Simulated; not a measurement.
# Ag(110) / 1 layer Au(110) / Ag(110): resistance against film thickness

Aim: what a thin film of another metal adds to the resistance, first Ag(110) / 1 layer Au(110) / Ag(110).

Main program and level: unnamed code; plane-wave DFT, LDA, PAW files; ballistic transport by layer matching (Landauer), zero bias; PAW set soft_1.

### 1. The structure

The cell holds 14 atoms: 13 Ag and 1 Au. Cell: a = 2.889 Å, b = 4.086 Å, c = 20.217 Å, α = 90.0°, β = 90.0°, γ = 90.0°. It derives from Ag and Au. Regions: lead, 13 atoms (13 Ag); films, 1 atom (1 Au). The structure is stacked along c, and the current runs across the ab planes.

Coordinates:

```cif
data_structure
_symmetry_space_group_name_H-M 'P 1'
_symmetry_Int_Tables_number 1
_cell_length_a 2.8894
_cell_length_b 4.0862
_cell_length_c 20.2172
_cell_angle_alpha 90.000
_cell_angle_beta 90.000
_cell_angle_gamma 90.000
_cell_volume 238.70
loop_
_atom_site_label
_atom_site_type_symbol
_atom_site_fract_x
_atom_site_fract_y
_atom_site_fract_z
_atom_site_occupancy
Ag1 Ag 0.00000 0.00000 0.03573 1
Ag2 Ag 0.50000 0.50000 0.10719 1
Ag3 Ag 0.00000 0.00000 0.17865 1
Ag4 Ag 0.50000 0.50000 0.25010 1
Ag5 Ag 0.00000 0.00000 0.32156 1
Ag6 Ag 0.50000 0.50000 0.39302 1
Au7 Au 0.00000 0.00000 0.46427 1
Ag8 Ag 0.50000 0.50000 0.53552 1
Ag9 Ag 0.00000 0.00000 0.60698 1
Ag10 Ag 0.50000 0.50000 0.67844 1
Ag11 Ag 0.00000 0.00000 0.74990 1
Ag12 Ag 0.50000 0.50000 0.82135 1
Ag13 Ag 0.00000 0.00000 0.89281 1
Ag14 Ag 0.50000 0.50000 0.96427 1
```

### 2. With 1 layer

The film is laid into the lead at the lead's in-plane lattice, and the cell closes on the lead's own image. The mesh across the current, 26×18, is finer than the density's, because channels open and close sharply across the zone. Energies from -1 to 1 eV in steps of 0.036 eV cover the slope of the Fermi function at 300 K, so the program can form a conductance.

input.yaml

```yaml
crystal:
  lattice:
    - [2.8893797293, 0.0, 0.0]
    - [0.0, 4.0862, 0.0]
    - [0.0, 0.0, 20.2172422515]
  atoms:
    - { symbol: Ag, position: [0.0, 0.0, 0.0357291525] }
    - { symbol: Ag, position: [0.5, 0.5, 0.1071874576] }
    - { symbol: Ag, position: [0.0, 0.0, 0.1786457627] }
    - { symbol: Ag, position: [0.5, 0.5, 0.2501040678] }
    - { symbol: Ag, position: [0.0, 0.0, 0.3215623729] }
    - { symbol: Ag, position: [0.5, 0.5, 0.3930206779] }
    - { symbol: Au, position: [0.0, 0.0, 0.4642708475] }
    - { symbol: Ag, position: [0.5, 0.5, 0.535521017] }
    - { symbol: Ag, position: [0.0, 0.0, 0.6069793221] }
    - { symbol: Ag, position: [0.5, 0.5, 0.6784376271] }
    - { symbol: Ag, position: [0.0, 0.0, 0.7498959322] }
    - { symbol: Ag, position: [0.5, 0.5, 0.8213542373] }
    - { symbol: Ag, position: [0.0, 0.0, 0.8928125424] }
    - { symbol: Ag, position: [0.5, 0.5, 0.9642708475] }
kpoints:
  mp_grid: { grid: [13, 9, 2] }
hamiltonian:
  xc: lda
  pseudopotentials: { kind: paw, paw: { folder: soft_1 }, xc_functional: pbe }
scf:
  occupations: { method: fermi_dirac, width: 0.1 }
output:
  transmission: { leads: [[0, 1]], kmesh: [26, 18], e_range: [-1.0, 1.0], de: 0.036 }
  write_potential: true
  write_density: true
  volumetric_format: npy
  elf: true
```

Command:

```
$ dft run input.yaml --threads 4 --pin off --max-ram 8192MiB --backend cpu --events-out ev --progress --plain --runs-dir out
```

Numbers of over 12 decimals in the logs are rounded to 6 here.

Output:

```text
Engine: dft, aarch64-unknown-linux-gnu
Pseudopotentials: kind: paw
Pseudopotential: Ag, paw, valence charge 19, recommended cutoff 420 eV (normal), soft_1/Ag.paw
Pseudopotential: Au, paw, valence charge 19, recommended cutoff 420 eV (normal), soft_1/Au.paw
Functional definition: SPW92
  exchange = slater_x
  correlation = pw_c
Crystal: 14 atoms, lattice volume = 238.697 Å³
Basis set: ecut = 420 eV, 4671 PW (Γ)
Bands: 160, of which v1, the nominal top of the filled ones, is band 133 counted from 1 (132 counted from 0)
Symmetry: 8 space group operations
Space group: Pmmm (ITA 47), of the structure as read, at distance tolerance 6.2e-5 Å
k-points: 70 of 234
Non-local potential: Ag, projectors of the file, l = 0: 3, l = 1: 2, l = 2: 2, l = 3: 1
Non-local potential: Au, projectors of the file, l = 0: 3, l = 1: 2, l = 2: 2, l = 3: 1
PAW form: soft (Blöchl's): semilocal exchange-correlation on the pseudo side does not see the compensation charge
PAW frozen core: Ag, regenerated for the run's functional, and the local potential with it (the file was generated under x = pbe(κ = 0.804, μ = 0.219515), c = pbe(β = 0.066725))
PAW frozen core: Au, regenerated for the run's functional, and the local potential with it (the file was generated under x = pbe(κ = 0.804, μ = 0.219515), c = pbe(β = 0.066725))
PAW one-centre angular grid: Ag, 590 points (default); XC on 64 Gauss nodes
PAW one-centre angular grid: Au, 590 points (default); XC on 64 Gauss nodes
Initial density: superposition of atomic densities (chi_scale 0.1, normalization cell, long waves of neutral atoms (reshape's long-wave potential 5.63 eV rms, cloud 2.81 Å wide))
Initial wavefunctions: pseudopotential atomic-orbital guess
Functional: x = slater, c = lda
SCF iter   1: F=—  HF=-109839.860887 eV  |F-HF|=—  |Δ(HF+E_count)|=         —  Δρ=1.89e-1  dr2=4.88e2  ethr=3.10e-3  ⟨swp⟩=4.4  Hψ=33289  notcnv=0  defer=393
preconditioner: auto → Kerker (q_TF=auto, 2.778 Å⁻¹)  [metal: Δε(μ)=0.013 eV  Ē_g=10.473 eV  σ=0.100 eV  W_gap=0.03  n_scr=88 (ndim 8)  ℏωp=29.8 eV  f_vac=0.000  D(μ)=7.22/eV (n_scr^D=46)]
SCF iter   2: F=—  HF=-109828.314341 eV  |F-HF|=—  |Δ(HF+E_count)|=    1.15e1  Δρ=9.96e-2  dr2=1.43e2  ethr=3.10e-3  ⟨swp⟩=2.1  Hψ=19375  notcnv=0  defer=1006
SCF iter   3: F=—  HF=-109823.847781 eV  |F-HF|=—  |Δ(HF+E_count)|=    4.47e0  Δρ=2.44e-2  dr2=1.24e1  ethr=3.10e-3  ⟨swp⟩=2.7  Hψ=20527  notcnv=0  defer=1054
SCF iter   4: F=—  HF=-109823.385218 eV  |F-HF|=—  |Δ(HF+E_count)|=   4.63e-1  Δρ=1.45e-2  dr2=7.19e0  ethr=3.10e-3  ⟨swp⟩=1.1  Hψ=12893  notcnv=0  defer=1053
SCF iter   5: F=—  HF=-109823.019499 eV  |F-HF|=—  |Δ(HF+E_count)|=   3.66e-1  Δρ=7.97e-3  dr2=2.63e0  ethr=2.70e-3  ⟨swp⟩=2.2  Hψ=10714  notcnv=0  defer=1060
SCF iter   6: F=—  HF=-109822.906666 eV  |F-HF|=—  |Δ(HF+E_count)|=   1.13e-1  Δρ=4.71e-3  dr2=8.40e-1  ethr=9.87e-4  ⟨swp⟩=1.6  Hψ=12954  notcnv=0  defer=1119
SCF iter   7: F=—  HF=-109822.873435 eV  |F-HF|=—  |Δ(HF+E_count)|=   3.32e-2  Δρ=2.53e-3  dr2=2.87e-1  ethr=3.16e-4  ⟨swp⟩=1.0  Hψ=10121  notcnv=0  defer=1121
SCF iter   8: F=—  HF=-109822.861933 eV  |F-HF|=—  |Δ(HF+E_count)|=   1.15e-2  Δρ=8.64e-4  dr2=4.45e-2  ethr=1.08e-4  ⟨swp⟩=1.3  Hψ=12010  notcnv=0  defer=1116
SCF iter   9: F=—  HF=-109822.860309 eV  |F-HF|=—  |Δ(HF+E_count)|=   1.62e-3  Δρ=2.61e-4  dr2=1.30e-3  ethr=1.67e-5  ⟨swp⟩=1.0  Hψ=10913  notcnv=0  defer=1118
SCF iter  10: F=—  HF=-109822.860203 eV  |F-HF|=—  |Δ(HF+E_count)|=   1.06e-4  Δρ=1.14e-4  dr2=2.73e-4  ethr=4.88e-7  ⟨swp⟩=1.8  Hψ=11619  notcnv=0  defer=1118
SCF iter  11: F=—  HF=-109822.860174 eV  |F-HF|=—  |Δ(HF+E_count)|=   2.85e-5  Δρ=5.50e-5  dr2=2.31e-5  ethr=1.03e-7  ⟨swp⟩=1.0  Hψ=10080  notcnv=0  defer=1118
SCF iter  12: F=—  HF=-109822.860303 eV  |F-HF|=—  |Δ(HF+E_count)|=   1.29e-4  Δρ=1.71e-5  dr2=3.73e-6  ethr=8.67e-9  ⟨swp⟩=2.1  Hψ=15896  notcnv=0  defer=1118
SCF iter  13: F=—  HF=-109822.860302 eV  |F-HF|=—  |Δ(HF+E_count)|=   5.60e-7  Δρ=6.51e-6  dr2=5.98e-7  ethr=1.40e-9  ⟨swp⟩=2.0  Hψ=13106  notcnv=0  defer=1118
SCF iter  14: F=-109822.860302 eV  HF=-109822.860302 eV  |F-HF|=4.47e-8  |Δ(HF+E_count)|=   6.58e-8  Δρ=2.53e-6  dr2=4.96e-8  ethr=3.76e-11  ⟨swp⟩=9.8  Hψ=45925  notcnv=0
SCF 1 converged in 14 iterations: F = -109822.860302 eV  dr2 = 4.96e-8
  greatest PAW one-centre occupation: 1.001 electrons in one spin orbital (limit 2), on the Au atom at site 6 (counted from 0), in its partial waves of l = 0
transmission: 364 of 3640 steps passed
transmission: 728 of 3640 steps passed
[...]
transmission: 3640 of 3640 steps passed
SCF converged after 14 iterations
Free energy (F): -109822.860302 eV
Harris-Foulkes:  -109822.860302 eV  (|F-HF|=4.47e-8)
Internal energy: -109822.736206 eV  (E = F + TS)
E sigma→0 (E₀):  -109822.798254 eV
Entropy (-TS):   -0.124096 eV (-8.864 meV/atom)
Fermi energy:    17.069293 eV
--- Per-component energies (eV) ---
  E_band       = -3369.662483
  E_kinetic    = 6653.640149
  E_local      = -28846.173032  (includes V_loc(G=0)·N_el)
  E_nonlocal   = 608.149619
  E_hartree    = 14005.485642
  E_xc         = -2268.437209
  E_vxc        = -2874.409667  (∫ρ·V_xc dr)
  E_paw        = -59151.282858  (= ΣΔE_a)
  E_vpaw       = -6921.859614  (= ΣTr[D̂ρ^β])
  E_aug_tail   = 0.006297  (compensation charges beyond the density's cutoff)
  E_ewald      = -40834.070063
  E_core_change = 9.945248  (= ΣΔE_core)
  E_smearing   = -0.124096  (= −TS)
  E_closure    = -0.000000  (closes the sum)
  Σ components = -109822.860302   (vs F -109822.860302, Δ=0.00e0)
--- Band table (eV; the first three rows and the last of 70) ---
  k-point 0: bands = [... 129 lower, 14.4826, 14.7083, 15.3124, 15.3965, 17.9369, 17.9654, 18.5460, 19.5908, ... 23 higher]
  k-point 1: bands = [... 129 lower, 14.4193, 14.5234, 14.7082, 16.5019, 16.5577, 18.8126, 18.8957, 19.5573, ... 23 higher]
  k-point 2: bands = [... 129 lower, 14.4290, 14.6695, 15.2873, 15.3655, 17.7398, 17.9720, 18.0155, 18.7227, ... 23 higher]
  k-point 69: bands = [... 129 lower, 17.1388, 18.0885, 18.2472, 18.8042, 18.9306, 19.7568, 20.1217, 20.3323, ... 23 higher]
--- Transmission ---
  basis      : 101 plane waves across, 26 finite elements along
  points     : 140, standing for a mesh of 26 x 18
  filling    : by the input's occupations and mesh, since the crystals that have channels conduct as metals do. If one of these is a semiconductor, that mesh has misplaced its level
  energies   : 56 from -1.000000 to 0.980000 eV about the Fermi level, 0.036000 eV apart; the leads are filled to 0.000000 eV, and channels, transmission and decay are at 0.008000 eV
  crystal 0  : Ag1, at the sites [0, 1], period 1.4447 Å, over 18.78 Å; its Hamiltonian steps by up to 0.6 meV
    offset         : up to 0.0000 Å between an atom of the period and one for which it stands
    filled         : 1.9 meV under the level at which it is neutral
    channels       : 1.386752e0 a spin
    conductance    : 9.0512e14 S/m² at 300 K; may be off by some 0.0 % by where its bands' edges are placed, 4.8 % from the k-mesh, 0.0 % from the distance to neutral
    slowest decay  : 0.0615 /Å at (0.0769, 0.5000)
  junction   : crystal 0 to crystal 0, -0.70 to 18.07 Å
    transmission   : 1.307025e0 a spin
    conductance    : 8.5380e14 S/m² at 300 K (8.4535e14 on every other point, 8.5362e14 on every other energy)
    error estimate : 0.0 % from the energy spacing and 0.0 % from band edges of the leads and from resonances (wavevectors taken as independent; lower de), 4.8 % from the k-mesh, 0.0 % from the steps of its leads' Hamiltonians or their offsets (lay more layers), 0.0 % from the distance to neutral
    resistance     : 6.6411e-5 Ω µm² beyond half of each lead's own
```

The job ended after 12 min (4 threads of Arm Neoverse N1, shared host; peak memory 2.1 GiB).

Numbers from this step:

```
free energy                                                                : -109822.8603 eV
energy at zero smearing                                                    : -109822.7983 eV
Fermi energy                                                               : 17.07 eV
cell area                                                                  : 11.81 Å²
step of the lead's potential                                               : 0.6 meV
ballistic conductance of the lead                                          : 9.05e14 S/m²
estimated errors of the lead's conductance                                 : 0, 4.8, 0 % (band edges, k-mesh, distance from neutral)
lead conductance per cell                                                  : 1.379 G₀
conductance of the junction                                                : 8.54e14 S/m²
junction conductance per cell                                              : 1.301 G₀
estimated errors of the junction's conductance                             : 0, 0, 4.8, 0, 0 % (energy step, band edges, k-mesh, leads' steps, distance from neutral)
area resistance that the stack adds (contact term taken off, spin by spin) : 0.06641 fΩ m²
```

Per spin. The transmission, zone mean by energy, zero at the Fermi level:

| energy (eV) | transmission, zone mean |
| --- | --- |
| -1.000 | 1.10 |
| -0.928 | 1.11 |
| -0.856 | 1.10 |
| -0.784 | 1.14 |
| -0.712 | 1.16 |
| -0.676 | 1.16 |
| -0.604 | 1.17 |
| -0.532 | 1.19 |
| -0.460 | 1.23 |
| -0.388 | 1.27 |
| -0.316 | 1.27 |
| -0.244 | 1.28 |
| -0.172 | 1.29 |
| -0.100 | 1.28 |
| -0.028 | 1.29 |
| 0.008 | 1.31 |
| 0.080 | 1.31 |
| 0.152 | 1.31 |
| 0.224 | 1.34 |
| 0.296 | 1.36 |
| 0.368 | 1.37 |
| 0.440 | 1.38 |
| 0.512 | 1.35 |
| 0.584 | 1.35 |
| 0.656 | 1.36 |
| 0.692 | 1.37 |
| 0.764 | 1.39 |
| 0.800 | 1.39 |
| 0.836 | 1.37 |
| 0.908 | 1.36 |
| 0.980 | 1.36 |

Per spin. The open channels, zone mean, lead by energy, zero at the Fermi level:

energy (eV), open channels, zone mean, lead and a bar from the least value:
```
   -1.000       1.18 
   -0.964       1.18 
   -0.892       1.18 
   -0.856       1.19 #
   -0.784       1.23 #####
   -0.748       1.23 ######
   -0.676       1.24 #######
   -0.640       1.24 #######
   -0.568       1.25 ########
   -0.532       1.29 ############
   -0.460       1.34 #################
   -0.424       1.37 ####################
   -0.352       1.36 ###################
   -0.316       1.37 ####################
   -0.244       1.37 ####################
   -0.208       1.37 ####################
   -0.136       1.35 ##################
   -0.100       1.37 ####################
   -0.028       1.37 #####################
    0.008       1.39 ######################
    0.080       1.39 ######################
    0.116       1.38 #####################
    0.188       1.40 #######################
    0.224       1.42 #########################
    0.296       1.43 ###########################
    0.332       1.45 #############################
    0.404       1.45 #############################
    0.440       1.45 #############################
    0.512       1.42 #########################
    0.548       1.42 #########################
    0.620       1.42 #########################
    0.656       1.43 ###########################
    0.728       1.45 #############################
    0.764       1.46 ##############################
    0.836       1.45 ############################
    0.872       1.45 ############################
    0.944       1.42 ##########################
    0.980       1.42 ##########################
```

Transmission over k1 and k2. At 0.0080 eV from the Fermi level.

Ten even steps from '_' (0.00) to '@' (1.99):
```
@@@@@@%%%%%%%%@@@@@@@@@@______@@@@@@@@@@%%%%%%%%@@@@
@@@@====%%%%@@@@@@@@@@@@@@@@@@@@@@@@@@@@@@%%%%====@@
@@==========%%@@@@@@@@@@@@@@@@@@@@@@@@@@%%==========
@@==============%%@@@@@@@@@@@@@@@@@@%%==============
@@============++++++@@@@@@@@@@@@@@++++++============
@@==========++++++++++++++++++++++++++++++==========
@@========++++++++++++++++++++++++++++++++++========
@@======++++++++++++++++++++++++++++++++++++++======
@@======++++++++++++++++++++++++++++++++++++++======
@@======++++++++++++++++++++++++++++++++++++++======
@@========++++++++++++++++++++++++++++++++++========
@@==========++++++++++++++++++++++++++++++==========
@@============++++++@@@@@@@@@@@@@@++++++============
@@==============%%@@@@@@@@@@@@@@@@@@%%==============
@@==========%%@@@@@@@@@@@@@@@@@@@@@@@@@@%%==========
@@@@====%%%%@@@@@@@@@@@@@@@@@@@@@@@@@@@@@@%%%%====@@
@@@@@@%%%%%%%%@@@@@@@@@@______@@@@@@@@@@%%%%%%%%@@@@
@@@@@@%%%%%%%%@@@@@@@@__________@@@@@@@@%%%%%%%%@@@@
```
Columns: k1 (b1) from -0.5 to 0.462; rows upwards: k2 (b2) from -0.5 to 0.444.

Open channels over k1 and k2. At 0.0080 eV from the Fermi level.

Ten even steps from '_' (0.00) to '@' (2.00):
```
@@@@@@@@@@@@@@@@@@@@@@@@______@@@@@@@@@@@@@@@@@@@@@@
@@@@++++@@@@@@@@@@@@@@@@@@@@@@@@@@@@@@@@@@@@@@++++@@
@@++++++++++@@@@@@@@@@@@@@@@@@@@@@@@@@@@@@++++++++++
@@++++++++++++++@@@@@@@@@@@@@@@@@@@@@@++++++++++++++
@@++++++++++++++++++@@@@@@@@@@@@@@++++++++++++++++++
@@++++++++++++++++++++++++@@++++++++++++++++++++++++
@@++++++++++++++++++++++++++++++++++++++++++++++++++
@@++++++++++++++++++++++++++++++++++++++++++++++++++
@@++++++++++++++++++++++++++++++++++++++++++++++++++
@@++++++++++++++++++++++++++++++++++++++++++++++++++
@@++++++++++++++++++++++++++++++++++++++++++++++++++
@@++++++++++++++++++++++++@@++++++++++++++++++++++++
@@++++++++++++++++++@@@@@@@@@@@@@@++++++++++++++++++
@@++++++++++++++@@@@@@@@@@@@@@@@@@@@@@++++++++++++++
@@++++++++++@@@@@@@@@@@@@@@@@@@@@@@@@@@@@@++++++++++
@@@@++++@@@@@@@@@@@@@@@@@@@@@@@@@@@@@@@@@@@@@@++++@@
@@@@@@@@@@@@@@@@@@@@@@@@______@@@@@@@@@@@@@@@@@@@@@@
@@@@@@@@@@@@@@@@@@@@@@__________@@@@@@@@@@@@@@@@@@@@
```
Columns: k1 (b1) from -0.5 to 0.462; rows upwards: k2 (b2) from -0.5 to 0.444.

Valence density in the ca plane at fractional y = 0.000, with atoms of Ag and Au within 0.2 Å of it. It is the smooth field of the valence electrons, not physical close to the nuclei.

Ten even steps from '0' (0 e/Å³) to '9' (21 e/Å³), each cell a mean:
```
75100014741000147410001453100015730000167300
21000001210000012100000121000001210000012100
00000000000000000000000000000000000000000000
00000000000000000000000000000000000000000000
00000000000000000000000000000000000000000000
10000000100000001000000010000000000000000000
43000002430000034200001332000013420000134200
96100015961000169510001564100027941000279400
```
Columns run along c (16.0 Å, from fractional 0.03 to 0.82 of the cell), rows up along a (2.9 Å). Atoms in or near the plane, at fractional coordinates: Ag at (0.04, 0.00), Ag at (0.18, 0.00), Ag at (0.32, 0.00), Au at (0.46, 0.00), Ag at (0.61, 0.00), Ag at (0.75, 0.00).

ELF in the ca plane at fractional y = 0.000, with atoms of Ag and Au within 0.2 Å of it. It is the smooth field of the valence electrons, not physical close to the nuclei.

Values, 5 rows by 16 columns, each cell a mean:
```
0.53 0.20 0.41 0.50 0.19 0.46 0.45 0.23 0.54 0.46 0.22 0.54 0.35 0.23 0.56 0.30
0.26 0.16 0.22 0.25 0.16 0.24 0.23 0.18 0.32 0.28 0.16 0.26 0.20 0.17 0.27 0.19
0.17 0.16 0.17 0.17 0.16 0.17 0.16 0.15 0.23 0.21 0.14 0.17 0.16 0.16 0.17 0.16
0.35 0.17 0.28 0.33 0.17 0.31 0.30 0.20 0.40 0.35 0.18 0.35 0.25 0.19 0.37 0.22
0.62 0.21 0.46 0.57 0.20 0.53 0.51 0.25 0.60 0.49 0.24 0.62 0.38 0.25 0.65 0.33
```
Columns run along c (16.0 Å, from fractional 0.03 to 0.82 of the cell), rows up along a (2.9 Å). Atoms in or near the plane, at fractional coordinates: Ag at (0.04, 0.00), Ag at (0.18, 0.00), Ag at (0.32, 0.00), Au at (0.46, 0.00), Ag at (0.61, 0.00), Ag at (0.75, 0.00).

Electrostatic potential energy in the ca plane at fractional y = 0.000, with atoms of Ag and Au within 0.2 Å of it. With pseudopotentials it is smooth inside the atoms' cores, unlike the true potential.

Ten even steps from '0' (-24 eV) to '9' (21 eV), each cell a mean:
```
53379833533898335338971000389734534897345358
33589963336999633369985102699853337998533479
67899997678999876799998667999987679999876799
99999999999999999999999999999999999999999999
88999998889999988899999888999998889999988999
45799975457999754579997424799974458999644589
33489843334898433348973000489733335997333369
74379834743797347438961000279635734896257348
```
Columns run along c (16.0 Å, from fractional 0.03 to 0.82 of the cell; values clipped at the 3rd and 97th percentile), rows up along a (2.9 Å). Atoms in or near the plane, at fractional coordinates: Ag at (0.04, 0.00), Ag at (0.18, 0.00), Ag at (0.32, 0.00), Au at (0.46, 0.00), Ag at (0.61, 0.00), Ag at (0.75, 0.00).

The lead's potential steps by 0.6 meV from period to period, small in itself. The program estimates the junction's conductance to 4.8 % from the k-mesh, 0 % from the leads' distance from neutral and 0 % from their steps.

By hand: 1/G − 1/G_lead = 1/0.8538 − 1/0.9051 = 0.0664 fΩ m² with G in 10¹⁵ S/m².

(Continued in part 2 of 3.)

[Logs are printed without paths, hosts, clocks, repeated set-up lines and the standing remarks that a program may print on its own settings, such as how far it seeks lower states.]

[Hosts, paths, dates, database ids (printed as entryN), source tags and the programs' standing remarks are cut or masked in the printed files.]
